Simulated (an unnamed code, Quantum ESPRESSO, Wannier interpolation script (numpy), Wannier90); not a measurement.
**2H MoI2 monolayer: anisotropy of the anomalous Hall effect**

Aim: see how the Hall vector of 2H MoI2 monolayer follows the direction of the moments.

Calculated with the unnamed code; PBE with U = 1 eV on Mo, plane waves, spinors with spin–orbit coupling; Wannier interpolation.

**1. The starting structure**

The cell holds 3 atoms: 1 Mo and 2 I. Its edges and angles: a = 3.733 Å, b = 3.733 Å, c = 16.790 Å, α = 90.0°, β = 90.0°, γ = 120.0°. own sheet built from covalent radii, 13 A of vacuum; start for a relaxation. Vacuum lies along c.

 

**2. Coarse relaxation**

The built sheet is only a guess, so atoms and in-plane cell are relaxed first, cheaply: no spin–orbit coupling and a coarse mesh. The height of the cell is held.

input.yaml

```yaml
crystal:
  lattice:
    - [3.73282, 0.0, 0.0]
    - [-1.86641, 3.232717, 0.0]
    - [0.0, 0.0, 16.79]
  atoms:
    - { symbol: Mo, position: [0.0, 0.0, 0.5], spin: 2.0 }
    - { symbol: I, position: [0.33333333, 0.66666667, 0.6130103] }
    - { symbol: I, position: [0.33333333, 0.66666667, 0.3869897] }
magnetization:
  spin_polarized: true
kpoints:
  mp_grid: { grid: [5, 5, 1] }
scf:
  occupations: { method: fermi_dirac, width: 0.05 }
  max_iter: 100
hamiltonian:
  xc: pbe
  hubbard: { sites: [{ species: Mo, l: d, u_eff: 1.0 }] }
relax:
  adjacent_minimum: "off"
  f_tol: 0.05
  max_steps: 40
  cell: { fix: [c, alpha, beta] }
```

On the command line:

```console
dft run input.yaml --threads 4 --pin off --max-ram 10240MiB --backend cpu --events-out ev --progress --plain --runs-dir out
```

Numbers of over 12 decimals in the logs are rounded to 6 here.

Output:

```text
Mo: projections on atomic orbitals take those of the free atom [Ar 3d10] 4s2 4p6 4d5 5s1, of charge +0.00 (hamiltonian.pseudopotentials.projection_atoms); the dataset's partial waves leave at most 6.0e-6 of an orbital's norm unspanned inside its sphere
[...]
cell:  # Å, volume = 216.0380 Å³
    - [3.854556, 0, 0.0]
    - [-1.927278, 3.338144, 0.0]
    - [0.0, 0.0, 16.79]
  atoms:
    - { symbol: Mo, position: [3.7007434429898756e-17, 3.2895496857430804e-17, 0.500000] }
    - { symbol: I, position: [0.333333, 0.666667, 0.606399] }
    - { symbol: I, position: [0.333333, 0.666667, 0.393601] }
[key lines of the parts left out:]
SCF converged after 10 iterations
Magnetization: 2.0003 μB (25.0002 up, 22.9998 down)
Free energy (F): -19979.790520 eV
Fermi energy:    2.299038 eV
P = ⅓ Tr σ = 0.0051 GPa (0.051 kbar)
```

It took 12 s on 4 threads of Arm Neoverse V1, shared host; peak memory 0.55 GiB.

The steps of the relaxation:

| step | energy less that of the first step (eV) | largest force component (eV/Å) | pressure (GPa) | volume (Å³) |
| --- | --- | --- | --- | --- |
| 1 | 0.0000 | 0.4725 | 0.03 | 202.61 |
| 2 | -0.0323 | 0.6830 | 0.83 | 218.49 |
| 3 | -0.0831 | 0.0313 | 0.07 | 214.03 |
| 4 | -0.0842 | 0.0019 | 0.04 | 215.46 |
| 5 | -0.0843 | 0.0031 | 0.01 | 216.04 |
| 6* | -0.0850 | 0.0030 | 0.01 | 216.04 |

Relaxation steps marked * repeat the geometry before them on a plane-wave basis chosen anew for their cell, so energy and pressure can jump there.

The run keeps the 12 symmetry operations that it works with, so distortions that break them were not tested.

| cell as run | before | after | change |
| --- | --- | --- | --- |
| a (Å) | 3.733 | 3.855 | +3.3 % |
| b (Å) | 3.733 | 3.855 | +3.3 % |

The atoms that moved most (Å, along periodic axes as changes of fractional coordinates times the final cell, across vacuum about the mean position):

| atom | dx | dy | dz | length |
| --- | --- | --- | --- | --- |
| I2 | 0.000 | 0.000 | -0.111 | 0.111 |
| I3 | 0.000 | 0.000 | 0.111 | 0.111 |

Final coordinates:

```xyz
3
Lattice="3.8546 0.0000 0.0000 -1.9273 3.3381 0.0000 0.0000 0.0000 16.7900" Properties=species:S:1:pos:R:3
Mo    0.0000    0.0000    8.3950
I     0.0000    2.2254   10.1814
I     0.0000    2.2254    6.6086
```

**3. Relaxation**

A finer mesh and a tighter force limit carry the relaxation on; a new start also renews the basis for the changed cell.

input.yaml, the sections that differ from step 2:

```yaml
crystal:
  lattice:
    - [3.854556191, 0.0, 0.0]
    - [-1.9272780955, 3.3381435817, 0.0]
    - [0.0, 0.0, 16.79]
  atoms:
    - { symbol: Mo, position: [0.0, 0.0, 0.5], spin: 2.0 }
    - { symbol: I, position: [0.3333333333, 0.6666666667, 0.606398599] }
    - { symbol: I, position: [0.3333333333, 0.6666666667, 0.393601401] }
kpoints:
  mp_grid: { grid: [7, 7, 1] }
relax:
  adjacent_minimum: "off"
  f_tol: 0.01
  max_steps: 60
  cell: { fix: [c, alpha, beta] }
# magnetization, scf, hamiltonian: as in step 2
```

Output:

```text
[...]
Crystal: 3 atoms, lattice volume = 216.038 Å³
Basis set: ecut = 420 eV, 4209 PW (Γ), exchange–correlation on 54×54×240 points (8 copies of the dense FFT grid, shifted against one another)
Bands: 30, of which v1, the nominal top of the filled ones, is band 24 counted from 1 (23 counted from 0)
Symmetry: 12 space group operations
[...]
--- Relaxed structure (1 steps of the walk, 1 accepted, 1 SCFs on fresh bases) ---
[...]
cell:  # Å, volume = 216.0380 Å³
    - [3.854556, 0.0, 0.0]
    - [-1.927278, 3.338144, 0.0]
    - [0.0, 0.0, 16.79]
  atoms:
    - { symbol: Mo, position: [0.0, -2.8783559898885975e-17, 0.5] }
    - { symbol: I, position: [0.333333, 0.666667, 0.606398599] }
    - { symbol: I, position: [0.333333, 0.666667, 0.393601401] }
[key lines of the parts left out:]
SCF converged after 7 iterations
Magnetization: 2.0083 μB (25.0041 up, 22.9959 down)
Free energy (F): -19979.792363 eV
Fermi energy:    2.268076 eV
P = ⅓ Tr σ = -0.0125 GPa (-0.125 kbar)
```

Wall time 7 s (4 threads); peak memory 0.58 GiB.

Little changed from the start: no atom moved by 0.005 Å and no cell edge by 0.1 %.

The relaxations use PAW potentials, the runs below norm-conserving ones.

**4. Self-consistent run, the unnamed code**

Without spin–orbit coupling the anomalous Hall conductivity of a collinear magnet vanishes, so the run uses two-component states. It also sets the energy scale for the windows of the Wannier step. With the coupling on, the direction of the moments lowers the symmetry and decides which components may be finite. A path through the zone is solved too, as a test for the model.

Starting order: parallel moments, majority spin along (0.00, 0.00, 1.00).

input.yaml

```yaml
crystal:
  lattice:
    - [3.854556191, 0.0, 0.0]
    - [-1.9272780955, 3.3381435817, 0.0]
    - [0.0, 0.0, 16.79]
  atoms:
    - { symbol: Mo, position: [0.0, 0.0, 0.5], spin: 2.0, spin_axis: [0.0, 0.0, 1.0] }
    - { symbol: I, position: [0.3333333333, 0.6666666667, 0.606398599] }
    - { symbol: I, position: [0.3333333333, 0.6666666667, 0.393601401] }
kpoints:
  mp_grid: { grid: [6, 6, 1] }
  band_path:
    path:
      - [0.0, 0.0, 0.0]
      - [0.5, 0.0, 0.0]
      - [0.3333333333, 0.3333333333, 0.0]
      - [0.0, 0.0, 0.0]
    npoints: 15
scf:
  occupations: { method: fermi_dirac, width: 0.05 }
  n_extra_bands: 10
  max_iter: 120
hamiltonian:
  xc: pbe
  pseudopotentials: { kind: nc_fr }
  hubbard: { sites: [{ species: Mo, l: d, u_eff: 1.0 }] }
magnetization:
  noncollinear: true
  spin_orbit: true
basis:
  ecutwfc: 870.0
output:
  write_bands: true
  eigenvalues: true
checkpoint:
  write: ck
```

Output:

```text
Warning: basis.ecutwfc = 870 eV is below the records' recommended 1088.45545 eV, and the density's cutoff is lower with it unless basis.ecutrho_ratio is high enough to keep the records' density cutoff: compare with a run at a higher cutoff
[...]
Crystal: 3 atoms, lattice volume = 216.038 Å³
Basis set: ecut = 870 eV, 12669 PW (Γ)
[...]
k-point 0: bands = [... 24 lower, -0.2845, 1.0202, 1.3321, 1.4677, 1.6895, 1.8819, 2.2689, 2.5664, ... 6 higher]
  k-point 1: bands = [... 24 lower, -0.5201, 0.9596, 1.0787, 1.2796, 1.5410, 2.0541, 2.3681, 2.6189, ... 6 higher]
  k-point 2: bands = [... 24 lower, -0.8356, 0.7015, 0.8393, 1.0118, 2.0930, 2.4913, 2.6650, 2.8772, ... 6 higher]
  k-point 9: bands = [... 24 lower, -0.3941, 0.3278, 1.6744, 1.8224, 1.9898, 2.1020, 2.7400, 2.9511, ... 6 higher]
Occupation matrices written to <dir>
[key lines of the parts left out:]
SCF converged after 15 iterations
Magnetization: |M| = 2.1021 μB,  M = (+0.0000, +0.0000, +2.1021) μB
Free energy (F): -2614.805256 eV
Fermi energy:    1.533216 eV
```

Elapsed: 79 s, on 4 threads; peak memory 2.7 GiB; 5.2 min of CPU time.

Read from the output:

| Property | Result |
| --- | --- |
| Fermi energy | 1.533 eV |
| magnetization | 2.102 μB |

The run ends ferromagnetic, in the typed pattern.

The cutoff lies under the one recommended for these potentials, to save time; total energies need not be converged at it.

**5. Topological invariants**

The run restarts from the converged density, follows the filled states over planes of the zone, and reads parities where the symmetry of the state allows it.

input.yaml, the sections that differ from step 4:

```yaml
kpoints:
  mp_grid: { grid: [6, 6, 1] }
checkpoint:
  read: ck
output:
  topological_invariants: true
# crystal, scf, hamiltonian, magnetization, basis: as in step 4
```

Output:

```text
[...]
Crystal: 3 atoms, lattice volume = 216.038 Å³
Basis set: ecut = 870 eV, 12669 PW (Γ)
Bands: 38, of which v1, the nominal top of the filled ones, is band 28 counted from 1 (27 counted from 0)
Symmetry: 6 space group operations + 6 with time reversal
[...]
k-points: 10 of 36 (time reversal used)
[...]
smallest direct gap kept (no minimum is searched for): 2.96e-4 eV, known to 1.6e-3 eV, at k = (0.9583, 0.9167, 0.0000) in reciprocal vectors
  plane       C
  k3 = 0      –   in a cell that reaches it, or an image of one, bands 28 and 29 are not found separated: smallest gap kept 2.96e-4 eV, known to 1.6e-3 eV, at k = (0.9583, 0.9167, 0.0000) in reciprocal vectors
[key lines of the parts left out:]
Converged-ψ floor refinement (derivative, response, wavefunction or occupation consumer): ⟨swp⟩=8.8  Hψ=1935  notcnv=0
SCF converged after 3 iterations
Magnetization: |M| = 2.1021 μB,  M = (+0.0000, +0.0000, +2.1021) μB
Free energy (F): -2614.805256 eV
Fermi energy:    1.533241 eV
```

The job ended after 78 s (4 threads; peak memory 2.7 GiB).

Planes of the zone:

| normal | place | result |
| --- | --- | --- |
| b3 | centre | bands touch or are unresolved |

The lowest 28 bands and the next ones touch, or come too close for this mesh to tell, so no index of the whole zone is read.

**6. The Wannier set**

The dense sums are done on a tight-binding model made from this coarse mesh. The frozen window covers the Fermi energy, where the model has to be best; the outer window reaches high to give the trial orbitals states to project on.

Trial orbitals: Mo 5s, Mo 4d, I 5s and I 5p (28 spinor functions). The windows are counted from the Fermi energy of the run before: outer to 10.0 eV above it, frozen to 2.1 eV.

input.yaml, as its differences from that of step 5:

```diff
@@ -26,3 +26,12 @@
   read: ck
+  post_process_only: true
 output:
-  topological_invariants: true
+  wannier:
+    kmesh: [4, 4, 1]
+    projections:
+      - { species: Mo, l: s, shell: 5 }
+      - { species: Mo, l: d, shell: 4 }
+      - { species: I, l: s, shell: 5 }
+      - { species: I, l: p, shell: 5 }
+    seedname: w
+    disentanglement: { window: [-13.5, 11.53], frozen_window: [-13.5, 3.62] }
```

Output:

```text
[...]
davidson cushion auto → off  (block headroom 10 ≥ Hubbard manifold empty extent 5; pin scf.eigensolver.cushion to override)
Crystal: 3 atoms, lattice volume = 216.038 Å³
Basis set: ecut = 870 eV, 12669 PW (Γ)
Bands: 38, of which v1, the nominal top of the filled ones, is band 28 counted from 1 (27 counted from 0)
Symmetry: 6 space group operations + 6 with time reversal
[...]
--- Band table (eV; the first three rows and the last of 10) ---
  k-point 0: bands = [... 24 lower, -0.2845, 1.0202, 1.3321, 1.4677, 1.6895, 1.8819, 2.2689, 2.5664, ... 6 higher]
  k-point 1: bands = [... 24 lower, -0.5201, 0.9596, 1.0787, 1.2796, 1.5410, 2.0541, 2.3681, 2.6189, ... 6 higher]
  k-point 2: bands = [... 24 lower, -0.8356, 0.7015, 0.8393, 1.0118, 2.0930, 2.4913, 2.6650, 2.8772, ... 6 higher]
  k-point 9: bands = [... 24 lower, -0.3941, 0.3278, 1.6744, 1.8224, 1.9898, 2.1020, 2.7400, 2.9511, ... 6 higher]
[key lines of the parts left out:]
Magnetization: |M| = 2.1021 μB,  M = (+0.0000, -0.0000, +2.1021) μB
Free energy (F): -2614.805256 eV
Fermi energy:    1.533216 eV
```

The job ended after 2.1 min (4 threads; peak memory 2.6 GiB; 8.1 min of CPU time).

The run warns that some states missed the solver's threshold; the test on the path below shows whether that reached the model.

The run wrote the overlaps, projections and energies for the next step.

**7. Sums over the zone**

The Berry curvature peaks sharply where spin–orbit coupling splits states near the Fermi energy, so the sum is repeated on finer meshes, and a temperature smooths the occupation step.

A script picks the subspace from the projections, lowers the spread by a short descent, and takes spin and orbital operators from the orthonormalised projections. Pairs of states closer than 0.02 eV are damped in the spin and orbital sums (the key broadening serves the optics alone). Meshes are rounded to multiples of the Wannier mesh, and the results are averaged over the point group, which imposes its zeros and equalities. The tops of the windows are set anew from the energies on the Wannier mesh. The cell holds 16.8 Å along the normal, vacuum included. Logs give S/cm of that cell; tables and results give the sheet's conductance, and components with a current or field along the normal have no meaning. The axis is that of the majority spin, which the programs print as a positive magnetization.

berry.in

```
seed = w
model = projections
fermi_energy = 1.53322
temperature = 300
threads = 4
electrons = 20
moments = -0.000 0.000 1.437  -0.000 -0.000 0.024  -0.000 0.000 0.024
meshes = 48 48 1  104 104 1  156 156 1
reduce_mesh = true
outer_window = -13.5 11.06
frozen_window = -13.5 3.87
subspace_iterations = 15
spread_steps = 150
start = atomic
broadening = 0.1
plane = -0.5 -0.5 -0.0  1 0 0  0 1 0
plane_points = 61
node_window = 0.2
node_mesh = 14
tight_binding_limit = true
bands_file = bands.tsv
path = 0 0 0  0.5 0 0  0.33333333 0.33333333 0  0 0 0
check_window = 1.5
```

On the command line:

```console
python berry.py berry.in
```

Output:

```text
Wannier interpolation of Berry-phase quantities

 bands 64, functions 28, k-points 16 (4 4 1), neighbours 8
 states in the outer window: 50 to 55; frozen: 26 to 27
 subspace: Omega_I = 42.4499 A^2 after 15 iterations; least singular value of the projections 3.63e-01; spread descent 150 steps; share on the trial orbitals 0.9828
 total spread 50.7903 A^2
   n      centre (A)                     spread (A^2)
   1   -0.0002    0.0322    8.3949     4.0794
   2    0.0009    0.0904    8.3949     2.7407
   3    0.0002   -0.0022    8.3948     1.4872
   4    0.0002    0.0014    8.3942     1.8712
   5    0.0000   -0.0026    8.3950     1.5512
   6   -0.0003   -0.0078    8.3950     1.7781
[...]
sums are averaged over 12 operations of the point group (6 with time reversal)
 Fermi level of the model for 20 electrons at 300 K: 1.5342 eV (+1 meV from the typed one)

 bands on the path within 1.5 eV of the Fermi level: miss against the run's own, r.m.s. 35.4 meV, largest 126 meV (691 levels)
 model ready after 3 s

 anomalous Hall conductivity at the Fermi level (S/cm)
   mesh            T = 0: yz          zx          xy    |  T: yz          zx          xy       seconds   points summed
   48   48    1          0.0         0.0      -108.3  |         0.0         0.0      -114.8       1.0      2304
  104  104    1          0.0         0.0      -114.6  |         0.0         0.0      -135.2       0.9      2016
  156  156    1          0.0         0.0      -114.9  |         0.0         0.0      -138.4       1.8      4384
 mesh 48 48 1: spin Hall z:xy x:yz y:zx       9.2      -8.1      -2.8; orbital     121.8    -158.4     145.8; Nernst   0.000   0.000   0.458
 mesh 104 104 1: spin Hall z:xy x:yz y:zx      13.9      -8.1      -3.0; orbital     129.1    -158.4     147.5; Nernst   0.000   0.000   0.316
 mesh 156 156 1: spin Hall z:xy x:yz y:zx      13.9      -8.1      -3.0; orbital     129.1    -158.4     147.2; Nernst   0.000   0.000   0.306
 without the off-diagonal position elements, mesh 104 104 1, at T:         0.0         0.0      -133.9
 largest part removed by the averaging on the shifted mesh 48 48 1 (noise of model and mesh): ahc 0, shc 3, ohc 77

 at the Fermi level, T = 300 K: states below 20.000, density of states 1.668 /eV a cell
 anomalous Nernst conductivity yz zx xy (A/(m K)):     0.000     0.000     0.306
 plasma energies xx yy zz (eV):    1.036    1.036    0.000
 spin moment of the model (muB):    0.000    0.000    2.071
 orbital moment about the atoms (muB):   0.0000   0.0000   0.0385
 spin Hall conductivity ((hbar/e) S/cm); rows current, columns field
   x         0.0        0.0        0.0
             0.0        0.0       -8.1
             0.0        3.0        0.0
   y         0.0        0.0        8.1
             0.0        0.0        0.0
            -3.0        0.0        0.0
   z         0.0       13.9        0.0
           -13.9        0.0        0.0
             0.0        0.0        0.0
 orbital (atom-centred) Hall conductivity ((hbar/e) S/cm); rows current, columns field
   x         0.0        0.0        0.0
             0.0        0.0     -158.4
             0.0     -147.2        0.0
   y         0.0        0.0      158.4
             0.0        0.0        0.0
           147.2        0.0        0.0
   z         0.0      129.1        0.0
          -129.1        0.0        0.0
             0.0        0.0        0.0
[...]
curvature map on 61 x 61 points: largest |Omega| x y z (A^2)        1.5        0.7       51.3

 touching points of neighbouring bands within 0.2 eV: 0 found (0 s; the search isn't exhaustive)
    k (fractional)              lower band  E-EF (eV)  Chern number

 done after 9 s
```

Elapsed: 9.7 s, on 4 threads; peak memory 0.13 GiB; 23 s of CPU time.

The model follows the run's bands within 1.5 eV of the Fermi energy to 35 meV r.m.s. and 126 meV at worst, inside the 50 and 400 meV that were set as limits.

On the meshes from coarse to fine the Hall conductance at 300 K reads -0.497, -0.586 and -0.600 e²/h. The last step changes it by about 2 %.

On the meshes from coarse to fine the spin Hall component z:xy at 300 K reads 0.040, 0.060 and 0.060 (hbar/e) e²/h. The value is small.

T = 300 K, mesh [156, 156, 1]. Anomalous Hall conductivity, xy against shift of the Fermi energy, zero at the neutral filling:

| shift of the Fermi energy (eV) | anomalous Hall conductivity, xy (e²/h) |
| --- | --- |
| -1.50 | 0.003 |
| -1.40 | 0.003 |
| -1.30 | 0.003 |
| -1.20 | 0.029 |
| -1.10 | 0.063 |
| -1.00 | 0.064 |
| -0.90 | 0.042 |
| -0.80 | 0.035 |
| -0.65 | 0.133 |
| -0.55 | -0.641 |
| -0.45 | -0.243 |
| -0.35 | -0.171 |
| -0.25 | -0.216 |
| -0.15 | -0.262 |
| -0.05 | -0.456 |
| 0.00 | -0.6 |
| 0.05 | -0.672 |
| 0.15 | -0.928 |
| 0.25 | -1.14 |
| 0.35 | -1.1 |
| 0.45 | -0.717 |
| 0.55 | -0.586 |
| 0.65 | -0.46 |
| 0.80 | -0.524 |
| 0.90 | -0.414 |
| 1.00 | -0.13 |
| 1.10 | 1.55 |
| 1.20 | 1.64 |
| 1.30 | 1.27 |
| 1.40 | 0.086 |
| 1.50 | 0.251 |

T = 300 K, mesh [156, 156, 1]. Table of spin Hall conductivity, z:xy by shift of the Fermi energy, zero at the neutral filling:

shift of the Fermi energy (eV), spin Hall conductivity, z:xy ((hbar/e) e²/h) and a bar from the least value:
```
    -1.50      0.016 ######
    -1.35      0.016 ######
    -1.20      0.003 #####
    -1.05     -0.016 #####
    -0.95     -0.015 #####
    -0.80     -0.037 ####
    -0.65     -0.143 
    -0.50      0.110 #########
    -0.35      0.000 #####
    -0.20      0.002 #####
    -0.05      0.013 ######
     0.00      0.060 ########
     0.05      0.093 #########
     0.20      0.107 #########
     0.35      0.176 ############
     0.50      0.172 ############
     0.65      0.025 ######
     0.80      0.183 ############
     0.95      0.658 ##############################
     1.05      0.540 ##########################
     1.20      0.282 ################
     1.35      0.299 #################
     1.50      0.110 #########
```

(Continued in part 2 of 2.)

[Logs and program files are shortened in this print: banners, set-up blocks, solver, clock and traceback lines can be left out without a mark of their own.]

[Logs are printed without paths, hosts, clocks, repeated set-up lines and the standing remarks that a program may print on its own settings, such as how far it seeks lower states.]

[Hosts, paths, dates, database ids (printed as entryN), source tags and the programs' standing remarks are cut or masked in the printed files.]

[Where a cell is said to come from a database of computed structures, the database is the Materials Project.]

[Lattice constants of own cells that a recipe calls measured were typed without a cited source.]

[This study's Quantum ESPRESSO runs used version 7.5.]
